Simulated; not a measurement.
## Li on Pt(111), two layers, both faces: core shifts and d bands

How do strain and neighbours shift the levels in Li on Pt(111), two layers, both faces? Spin–orbit coupling is left out of the bands throughout.

Method: DFT, LDA, plane-wave PAW, default files, scalar-relativistic.

## Step 1: The structure

The cell holds 5 atoms: 5 Pt. Its edges and angles: a = 2.807 Å, b = 2.807 Å, c = 23.168 Å, α = 90.0°, β = 90.0°, γ = 60.0°. It derives from Pt. Vacuum lies along c.

## Step 2: The clean face

The clean face is the reference for what the added atoms change.

input.yaml

```yaml
crystal:
  lattice:
    - [2.8072139213, 0.0, 0.0]
    - [1.4036069607, 2.4311185697, 0.0]
    - [0.0, 0.0, 23.1683222747]
  atoms:
    - { symbol: Pt, position: [0.0, 0.0, 0.697863319] }
    - { symbol: Pt, position: [0.666666667, 0.666666667, 0.598931659] }
    - { symbol: Pt, position: [0.333333333, 0.333333333, 0.5] }
    - { symbol: Pt, position: [0.0, 0.0, 0.401068341] }
    - { symbol: Pt, position: [0.666666667, 0.666666667, 0.302136681] }
kpoints:
  mp_grid: { grid: [18, 18, 1] }
scf:
  occupations: { method: fermi_dirac, width: 0.05 }
  n_extra_bands: 12
hamiltonian:
  xc: lda
  pseudopotentials: { kind: paw }
output:
  forces: true
  write_potential: true
  volumetric_format: []
  dos:
    projected: true
    de: 0.05
    e_range: [-30, 12]
    method: { smearing: { sigma: 0.1, scheme: gaussian } }
relax:
  f_tol: 0.03
  max_steps: 50
  constraints: [{ sites: [2] }]
```

Launch:

```console
$ dft run input.yaml --threads 4 --pin off --max-ram 14336MiB --backend cpu --events-out ev --progress --plain --runs-dir out
```

Numbers of over 12 decimals in the logs are rounded to 6 here.

Output:

```text
scf.n_extra_bands = 12 over 45 filled bands (N_el = 90.0): the run solves 57 bands
Engine: dft, aarch64-unknown-linux-gnu
Pseudopotentials: kind: paw
Pseudopotential: Pt, paw, valence charge 18, recommended cutoff 420 eV (normal), Pt.paw
Functional definition: SPW92
  exchange = slater_x
  correlation = pw_c
Crystal: 5 atoms, lattice volume = 158.116 Å³
Basis set: ecut = 420 eV, 3125 PW (Γ)
Bands: 57, of which v1, the nominal top of the filled ones, is band 45 counted from 1 (44 counted from 0)
Symmetry: 12 space group operations
Space group: P-3m1 (ITA 164), of the structure as read, at distance tolerance 5.4e-5 Å
k-points: 37 of 324
Non-local potential: Pt, projectors of the file, l = 0: 3, l = 1: 2, l = 2: 2, l = 3: 1
PAW form: soft (Blöchl's): semilocal exchange-correlation on the pseudo side does not see the compensation charge
PAW frozen core: Pt, regenerated for the run's functional, and the local potential with it (the file was generated under x = pbe(κ = 0.804, μ = 0.219515), c = pbe(β = 0.066725))
PAW one-centre angular grid: Pt, 590 points (default); XC on 64 Gauss nodes
Initial density: superposition of atomic densities (neutral atoms: chi_scale 0, normalization atom), corrected by the library's trained network
Initial wavefunctions: pseudopotential atomic-orbital guess
Functional: x = slater, c = lda
SCF iter   1: F=—  HF=-61222.969244 eV  |F-HF|=—  |Δ(HF+E_count)|=         —  Δρ=1.18e-2  dr2=2.03e0  ethr=1.77e-3  ⟨swp⟩=8.5  Hψ=9826  notcnv=0  defer=49
preconditioner: auto → LDOS  [metal: Δε(μ)=0.004 eV  Ē_g=8.676 eV  σ=0.050 eV  W_gap=0.02  n_scr=18 (ndim 8)  ℏωp=20.9 eV  f_vac=0.460  D(μ)=12.38/eV (n_scr^D=152)  β→1.0]
SCF iter   2: F=—  HF=-61222.939572 eV  |F-HF|=—  |Δ(HF+E_count)|=   2.97e-2  Δρ=6.45e-3  dr2=3.12e-1  ethr=1.77e-3  ⟨swp⟩=1.6  Hψ=2518  notcnv=0  defer=95
SCF iter   3: F=—  HF=-61222.933715 eV  |F-HF|=—  |Δ(HF+E_count)|=   5.86e-3  Δρ=3.78e-3  dr2=1.48e-1  ethr=3.47e-4  ⟨swp⟩=2.0  Hψ=2212  notcnv=0  defer=141
SCF iter   4: F=—  HF=-61222.928633 eV  |F-HF|=—  |Δ(HF+E_count)|=   5.08e-3  Δρ=7.94e-4  dr2=2.39e-3  ethr=1.64e-4  ⟨swp⟩=2.1  Hψ=2195  notcnv=0  defer=141
SCF iter   5: F=—  HF=-61222.928243 eV  |F-HF|=—  |Δ(HF+E_count)|=   3.90e-4  Δρ=2.82e-4  dr2=1.67e-4  ethr=2.66e-6  ⟨swp⟩=2.1  Hψ=3198  notcnv=0  defer=141
SCF iter   6: F=—  HF=-61222.928273 eV  |F-HF|=—  |Δ(HF+E_count)|=   2.96e-5  Δρ=1.21e-4  dr2=5.55e-5  ethr=1.85e-7  ⟨swp⟩=2.5  Hψ=3586  notcnv=0  defer=141
SCF iter   7: F=-61222.928255 eV  HF=-61222.928271 eV  |F-HF|=1.59e-5  |Δ(HF+E_count)|=   2.12e-6  Δρ=7.11e-5  dr2=1.80e-5  ethr=2.50e-8  ⟨swp⟩=18.3  Hψ=19915  notcnv=0
SCF 1 converged in 7 iterations: F = -61222.928255 eV  dr2 = 1.80e-5
  greatest PAW one-centre occupation: 1.000 electrons in one spin orbital (limit 2), on the Pt atom at site 2 (counted from 0), in its partial waves of l = 0
relax step   1: F+E_penalty+E_count = -61222.92825500 eV  Δ(F+E_penalty+E_count) = +0.000e0 eV  max|allowed force component| = 5.310e-1 eV/Å  Δτ_max = 0.0000 Å  (7 SCF iters, dr2 threshold 2.25e-5 eV, accepted)
Initial density: handed on by an earlier stage of this run
Initial wavefunctions: those handed on with the density
iter 1 solved again at ethr=6.42e-4 eV; its pass at ethr=3.10e-3 eV (dr2=5.78e-1 eV) is discarded
SCF iter   1: F=—  HF=-61223.174437 eV  |F-HF|=—  |Δ(HF+E_count)|=         —  Δρ=1.94e-2  dr2=5.75e-1  ethr=6.42e-4  ⟨swp⟩=1.5  Hψ=8871  notcnv=0  defer=110
preconditioner: auto → LDOS  [metal: Δε(μ)=0.005 eV  Ē_g=9.038 eV  σ=0.050 eV  W_gap=0.03  n_scr=18 (ndim 8)  ℏωp=20.9 eV  f_vac=0.476  D(μ)=10.90/eV (n_scr^D=128)  β→1.0]
SCF iter   2: F=—  HF=-61223.150710 eV  |F-HF|=—  |Δ(HF+E_count)|=   2.37e-2  Δρ=1.01e-2  dr2=4.39e-1  ethr=6.39e-4  ⟨swp⟩=2.9  Hψ=3640  notcnv=0  defer=110
SCF iter   3: F=—  HF=-61223.082988 eV  |F-HF|=—  |Δ(HF+E_count)|=   6.77e-2  Δρ=3.47e-3  dr2=5.95e-2  ethr=4.88e-4  ⟨swp⟩=2.2  Hψ=3141  notcnv=0  defer=113
SCF iter   4: F=—  HF=-61223.079949 eV  |F-HF|=—  |Δ(HF+E_count)|=   3.04e-3  Δρ=1.01e-3  dr2=1.27e-2  ethr=6.61e-5  ⟨swp⟩=2.4  Hψ=3241  notcnv=0  defer=118
SCF iter   5: F=—  HF=-61223.079339 eV  |F-HF|=—  |Δ(HF+E_count)|=   6.10e-4  Δρ=4.69e-4  dr2=1.08e-3  ethr=1.42e-5  ⟨swp⟩=1.8  Hψ=2656  notcnv=0  defer=125
SCF iter   6: F=—  HF=-61223.079321 eV  |F-HF|=—  |Δ(HF+E_count)|=   1.77e-5  Δρ=1.64e-4  dr2=4.72e-5  ethr=1.20e-6  ⟨swp⟩=2.1  Hψ=2994  notcnv=0  defer=125
SCF iter   7: F=-61223.079306 eV  HF=-61223.079320 eV  |F-HF|=1.35e-5  |Δ(HF+E_count)|=   1.56e-6  Δρ=6.75e-5  dr2=1.64e-5  ethr=1.96e-8  ⟨swp⟩=18.2  Hψ=21543  notcnv=0
SCF 2 converged in 7 iterations: F = -61223.079306 eV  dr2 = 1.64e-5
  Residual-converged pass: ⟨swp⟩=1.0  Hψ=2257  notcnv=0  max |occ|·‖R‖ = 7.0e-9 eV (tolerance 1.0e-8 eV)  dr2=1.64e-5  dr2_onsite=4.29e-7  max |Δocc| = 6.7e-11
relax step   2: F+E_penalty+E_count = -61223.07930647 eV  Δ(F+E_penalty+E_count) = -1.511e-1 eV  max|allowed force component| = 1.277e-1 eV/Å  Δτ_max = 0.1957 Å  (7 SCF iters, dr2 threshold 1.76e-5 eV, accepted)
SCF iter   1: F=—  HF=-61223.081849 eV  |F-HF|=—  |Δ(HF+E_count)|=         —  Δρ=1.76e-3  dr2=2.19e-3  ethr=5.62e-5  ⟨swp⟩=3.8  Hψ=4511  notcnv=0  defer=127
preconditioner: auto → LDOS  [metal: Δε(μ)=0.004 eV  Ē_g=9.057 eV  σ=0.050 eV  W_gap=0.02  n_scr=18 (ndim 8)  ℏωp=20.9 eV  f_vac=0.477  D(μ)=11.29/eV (n_scr^D=140)  β→1.0]
SCF iter   2: F=—  HF=-61223.081430 eV  |F-HF|=—  |Δ(HF+E_count)|=   4.18e-4  Δρ=7.17e-4  dr2=1.78e-3  ethr=2.43e-6  ⟨swp⟩=3.0  Hψ=4327  notcnv=0  defer=127
SCF iter   3: F=—  HF=-61223.081073 eV  |F-HF|=—  |Δ(HF+E_count)|=   3.57e-4  Δρ=1.82e-4  dr2=6.66e-5  ethr=1.98e-6  ⟨swp⟩=2.0  Hψ=3067  notcnv=0  defer=127
SCF iter   4: F=—  HF=-61223.081052 eV  |F-HF|=—  |Δ(HF+E_count)|=   2.14e-5  Δρ=5.46e-5  dr2=1.45e-5  ethr=7.40e-8  ⟨swp⟩=3.2  Hψ=3842  notcnv=0  defer=127
SCF iter   5: F=—  HF=-61223.081051 eV  |F-HF|=—  |Δ(HF+E_count)|=   5.09e-7  Δρ=3.50e-5  dr2=4.35e-6  ethr=1.61e-8  ⟨swp⟩=2.4  Hψ=2840  notcnv=0  defer=127
SCF iter   6: F=—  HF=-61223.081051 eV  |F-HF|=—  |Δ(HF+E_count)|=   5.34e-8  Δρ=1.75e-5  dr2=1.66e-6  ethr=4.83e-9  ⟨swp⟩=2.2  Hψ=2649  notcnv=0  defer=127
SCF iter   7: F=-61223.081051 eV  HF=-61223.081051 eV  |F-HF|=1.94e-7  |Δ(HF+E_count)|=   4.58e-8  Δρ=7.82e-6  dr2=2.25e-7  ethr=1.13e-9  ⟨swp⟩=16.2  Hψ=17302  notcnv=0
SCF 3 converged in 7 iterations: F = -61223.081051 eV  dr2 = 2.25e-7
relax step   3: F+E_penalty+E_count = -61223.08105080 eV  Δ(F+E_penalty+E_count) = -1.744e-3 eV  max|allowed force component| = 8.030e-3 eV/Å  Δτ_max = 0.0161 Å  (7 SCF iters, dr2 threshold 1.02e-6 eV, accepted)
iter 1 solved again at ethr=2.50e-10 eV; its pass at ethr=3.10e-3 eV (dr2=2.25e-7 eV) is discarded
SCF iter   1: F=—  HF=-61223.081051 eV  |F-HF|=—  |Δ(HF+E_count)|=         —  Δρ=7.82e-6  dr2=2.25e-7  ethr=2.50e-10  ⟨swp⟩=1.0  Hψ=5180  notcnv=0
preconditioner: auto → LDOS  [metal: Δε(μ)=0.008 eV  Ē_g=9.057 eV  σ=0.050 eV  W_gap=0.04  n_scr=18 (ndim 8)  ℏωp=20.9 eV  f_vac=0.477  D(μ)=11.30/eV (n_scr^D=140)  β→1.0]
SCF iter   2: F=-61223.081051 eV  HF=-61223.081051 eV  |F-HF|=5.96e-8  |Δ(HF+E_count)|=  5.82e-10  Δρ=3.94e-6  dr2=6.83e-8  ethr=1.11e-10  ⟨swp⟩=9.7  Hψ=15120  notcnv=0
SCF 4 converged in 2 iterations: F = -61223.081051 eV  dr2 = 6.83e-8
relax step   4: F+E_penalty+E_count = -61223.08105093 eV  Δ(F+E_penalty+E_count) = -1.349e-7 eV  max|allowed force component| = 8.086e-3 eV/Å  Δτ_max = 0.0000 Å  (2 SCF iters, accepted)
NSCF: frozen V_eff on 37 k-points
the band table was solved once a step of the walk had ended and its energy, with any forces and stress, was formed, with the checks that follow a solve (9752 applications of the Hamiltonian). They found nothing against the state; the energy, forces and stress were not computed again (output.eigenvalues in the input reference)
WARN: The output density's exchange-correlation potential varies sharply where the density is thin. Do not read a vacuum level from v_tot or v_xc, or from such a field of the output density. On a cell that repeats whose density bears no net charge and no dipole along the vacuum's axis use v_es (v_loc + v_h of the components); under efield.dipole_correction with no amplitude use v_es + v_field, which holds any externa [...]
SCF converged after 2 iterations
Free energy (F): -61223.081051 eV
Harris-Foulkes:  -61223.081051 eV  (|F-HF|=5.96e-8)
Internal energy: -61222.992499 eV  (E = F + TS)
E sigma→0 (E₀):  -61223.036775 eV
Entropy (-TS):   -0.088552 eV (-17.710 meV/atom)
Fermi energy:    7.836578 eV
--- Per-component energies (eV) ---
  E_band       = -2027.006633
  E_kinetic    = 3188.315289
  E_local      = -126037.973475  (includes V_loc(G=0)·N_el)
  E_nonlocal   = 1035.688958
  E_hartree    = 61385.874160
  E_xc         = -1299.136178
  E_vxc        = -1510.023145  (∫ρ·V_xc dr)
  E_paw        = -45888.441188  (= ΣΔE_a)
  E_vpaw       = -1474.744587  (= ΣTr[D̂ρ^β])
  E_aug_tail   = 0.000847  (compensation charges beyond the density's cutoff)
  E_ewald      = 46390.359741
  E_core_change = 2.319347  (= ΣΔE_core)
  E_smearing   = -0.088552  (= −TS)
  E_closure    = 0.000000  (closes the sum)
  Σ components = -61223.081051   (vs F -61223.081051, Δ=0.00e0)
--- Forces (eV/Å), atoms counted from 1 ---
  atom   1  Pt    -0.00000000     0.00000000     0.00099093
  atom   2  Pt    -0.00000000     0.00000000     0.00808588
  atom   3  Pt     0.00000000    -0.00000000     0.00000000
  atom   4  Pt     0.00000000     0.00000000    -0.00808588
  atom   5  Pt     0.00000000    -0.00000000    -0.00099093
  max |Σ_I F_I| component: 8.67e-19 eV/Å
--- Band table (eV; the first three rows and the last of 37) ---
  k-point 0: bands = [... 41 lower, 6.2049, 6.2049, 6.7052, 6.7052, 7.4302, 7.4302, 7.6859, 7.9086, ... 8 higher]
  k-point 1: bands = [... 41 lower, 6.3060, 6.3094, 6.7072, 6.7758, 7.0006, 7.4347, 7.4513, 7.9177, ... 8 higher]
  k-point 2: bands = [... 41 lower, 6.2851, 6.3728, 6.4330, 6.7321, 6.7538, 7.4458, 7.6352, 7.9430, ... 8 higher]
  k-point 36: bands = [... 41 lower, 7.2583, 7.5009, 7.6214, 7.6214, 12.1649, 12.1649, 12.3552, 13.0882, ... 8 higher]
--- Relaxed structure (4 steps of the walk, 4 accepted, 0 SCFs on fresh bases) ---
  F+E_penalty+E_count = -61223.08105093 eV   max|allowed force component| = 8.086e-3 eV/Å
  atoms:
    - { symbol: Pt, position: [4.830800060873171e-19, 2.50330729833322e-18, 0.688828] }
    - { symbol: Pt, position: [0.666667, 0.666667, 0.593462] }
    - { symbol: Pt, position: [0.333333, 0.333333, 0.5] }
    - { symbol: Pt, position: [-2.074756287717048e-18, -3.2977354583224675e-18, 0.406538] }
    - { symbol: Pt, position: [0.666667, 0.666667, 0.311172] }
```

It took 16 s on 4 threads of Arm Neoverse V2, shared host; peak memory 0.61 GiB; 62 s of CPU time.

The steps of the relaxation:

```csv
step,energy less that of the first step (eV),largest force component (eV/Å)
1,0.0000,0.5310
2,-0.1511,0.1277
3,-0.1528,0.0080
4,-0.1528,0.0081
```

The run keeps the 12 symmetry operations that it works with, so distortions that break them were not tested.

The atoms that moved most (Å):

```
atom     dx     dy      dz  length
 Pt1  0.000  0.000  -0.209   0.209
 Pt5  0.000  0.000   0.209   0.209
 Pt2  0.000  0.000  -0.127   0.127
 Pt4  0.000  0.000   0.127   0.127
```

Final coordinates:

```xyz
5
Lattice="2.8072 0.0000 0.0000 1.4036 2.4311 0.0000 0.0000 0.0000 23.1683" Properties=species:S:1:pos:R:3
Pt    0.0000    0.0000   15.9590
Pt    2.8072    1.6207   13.7495
Pt    1.4036    0.8104   11.5842
Pt    0.0000    0.0000    9.4188
Pt    2.8072    1.6207    7.2093
```

This step gave:

| Property | Result |
| --- | --- |
| free energy | -61223.0811 eV |
| energy at zero smearing | -61223.0368 eV |
| smearing term TS | 0.08855 eV |
| Fermi energy | 7.837 eV |
| symmetry operations | 12 |
| zero of energy | Fermi level |
| share of occupied states in no projected shell | 0.0142 of the occupied states in the window |
| DOS at the Fermi level | 11.22 states/eV/cell |
| work function, upper face | 5.980 eV |
| work function, lower face | 5.980 eV |

Maxima picked by a test of local sharpness, so broad peaks and shoulders can be missing; peaks within 0.45 eV of a curve's cut are left out. Valence peaks, by row:

| photon energy (eV) | binding energy (eV) | height (% of the maximum within 13 eV) | main shell | its share (%) |
| --- | --- | --- | --- | --- |
| 21.2 | 5.6 | 58.86 | Pt 5d | 99.7 |
| 21.2 | 4.5 | 73.34 | Pt 5d | 99.8 |
| 21.2 | 3.6 | 90.81 | Pt 5d | 99.79 |
| 21.2 | 2.9 | 100 | Pt 5d | 99.79 |
| 21.2 | 1.95 | 83.15 | Pt 5d | 99.8 |
| 21.2 | 1 | 83.84 | Pt 5d | 99.81 |
| 21.2 | 0.45 | 85.19 | Pt 5d | 99.85 |
| 60 | 5.55 | 52.93 | Pt 5d | 99.85 |
| 60 | 4.5 | 67.27 | Pt 5d | 99.91 |
| 60 | 2.9 | 100 | Pt 5d | 99.92 |
| 60 | 1.9 | 81 | Pt 5d | 99.92 |
| 60 | 1 | 82.66 | Pt 5d | 99.93 |
| 60 | 0.5 | 83.15 | Pt 5d | 99.94 |
| 1487 | 5.6 | 60.74 | Pt 5d | 98.54 |
| 1487 | 4.5 | 74.89 | Pt 5d | 99.27 |
| 1487 | 3.6 | 92.21 | Pt 5d | 99.26 |
| 1487 | 2.9 | 100 | Pt 5d | 99.33 |
| 1487 | 1.95 | 83.7 | Pt 5d | 99.35 |
| 1487 | 1 | 84.09 | Pt 5d | 99.39 |
| 1487 | 0.45 | 85.69 | Pt 5d | 99.48 |
| 8048 | 5.6 | 62.26 | Pt 5d | 95.28 |
| 8048 | 4.5 | 75.4 | Pt 5d | 97.62 |
| 8048 | 3.6 | 92.72 | Pt 5d | 97.59 |
| 8048 | 2.9 | 100 | Pt 5d | 97.81 |
| 8048 | 1.95 | 83.82 | Pt 5d | 97.87 |
| 8048 | 1 | 84.04 | Pt 5d | 98.03 |
| 8048 | 0.45 | 85.56 | Pt 5d | 98.29 |

The planar mean, electrostatic potential oscillates, so the rows of the table below give means over windows of 2.32 Å about each position, cut where the curve ends. Its maxima inside the range that stand out by 2 % of the span (Å: eV): 8.3: -0.412, 10.6: -1.23, 12.6: -1.23, 14.9: -0.412. Its minima: 7.2: -23.3, 9.4: -23.5, 11.6: -23.6, 13.8: -23.5, 15.9: -23.3.

From the Fermi level. Table of planar mean, electrostatic potential by z; means over each step:

```csv
z (Å),"planar mean, electrostatic potential (eV)"
1.16,5.98
3.48,5.97
5.80,0.407
8.12,-12.3
10.44,-13.1
12.76,-13.1
15.08,-12.3
17.40,0.751
19.72,5.97
22.04,5.98
```

The spectra weight each projected shell by its atomic cross section (Dirac–Hartree–Slater) and angular factor, for linear light with the analyser at 54.7° from the polarisation. Broadening, on top of any smearing of the DOS itself: a Gaussian of 0.2 eV and a Lorentzian of 0.2 eV plus 0.05 times the binding energy (full widths), Fermi edge at 300 K. Each atom is damped by exp[−depth/(λ cos θ)], θ = 45° from the normal, λ from the universal curve. Curves are cut 10 eV under the photon energy, above any shell that the free atom's threshold puts out of reach, or at the lower edge of the window: 11.2 eV at 21.2 eV, 11.8 eV at 60 eV, 11.8 eV at 1486.7 eV and 11.8 eV at 8047.8 eV. Dipole terms alone, which is rough above 3 keV; no background, satellites or final-state effects.

How the area divides among the shells (%):

| shell | 21.2 eV | 60 eV | 1486.7 eV | 8047.8 eV |
| --- | --- | --- | --- | --- |
| Pt 6s | 0.2 | 0.1 | 1.3 | 4.1 |
| Pt 5d | 99.7 | 99.9 | 98.7 | 95.7 |

Cross sections used, in Mb an electron:

```
shell  21.2 eV  60 eV  1486.7 eV  8047.8 eV
Pt 6s    0.067  0.011     2.6e-4     1.4e-5
Pt 5d      3.6    1.1     0.0022     3.4e-5
```

At the Fermi level the DOS is 11.22 states/eV a cell, and on the broadened curves Pt 5d holds 95 % of the total there.

[end of part 1 of 4]

[Logs are printed without paths, hosts, clocks, repeated set-up lines and the standing remarks that a program may print on its own settings, such as how far it seeks lower states.]

[Hosts, paths, dates, database ids (printed as entryN), source tags and the programs' standing remarks are cut or masked in the printed files.]

[Maps of the electrostatic potential energy from the program leave out the sawtooth potential of an applied field or a dipole correction, so their vacuum need not be flat; work functions include it.]
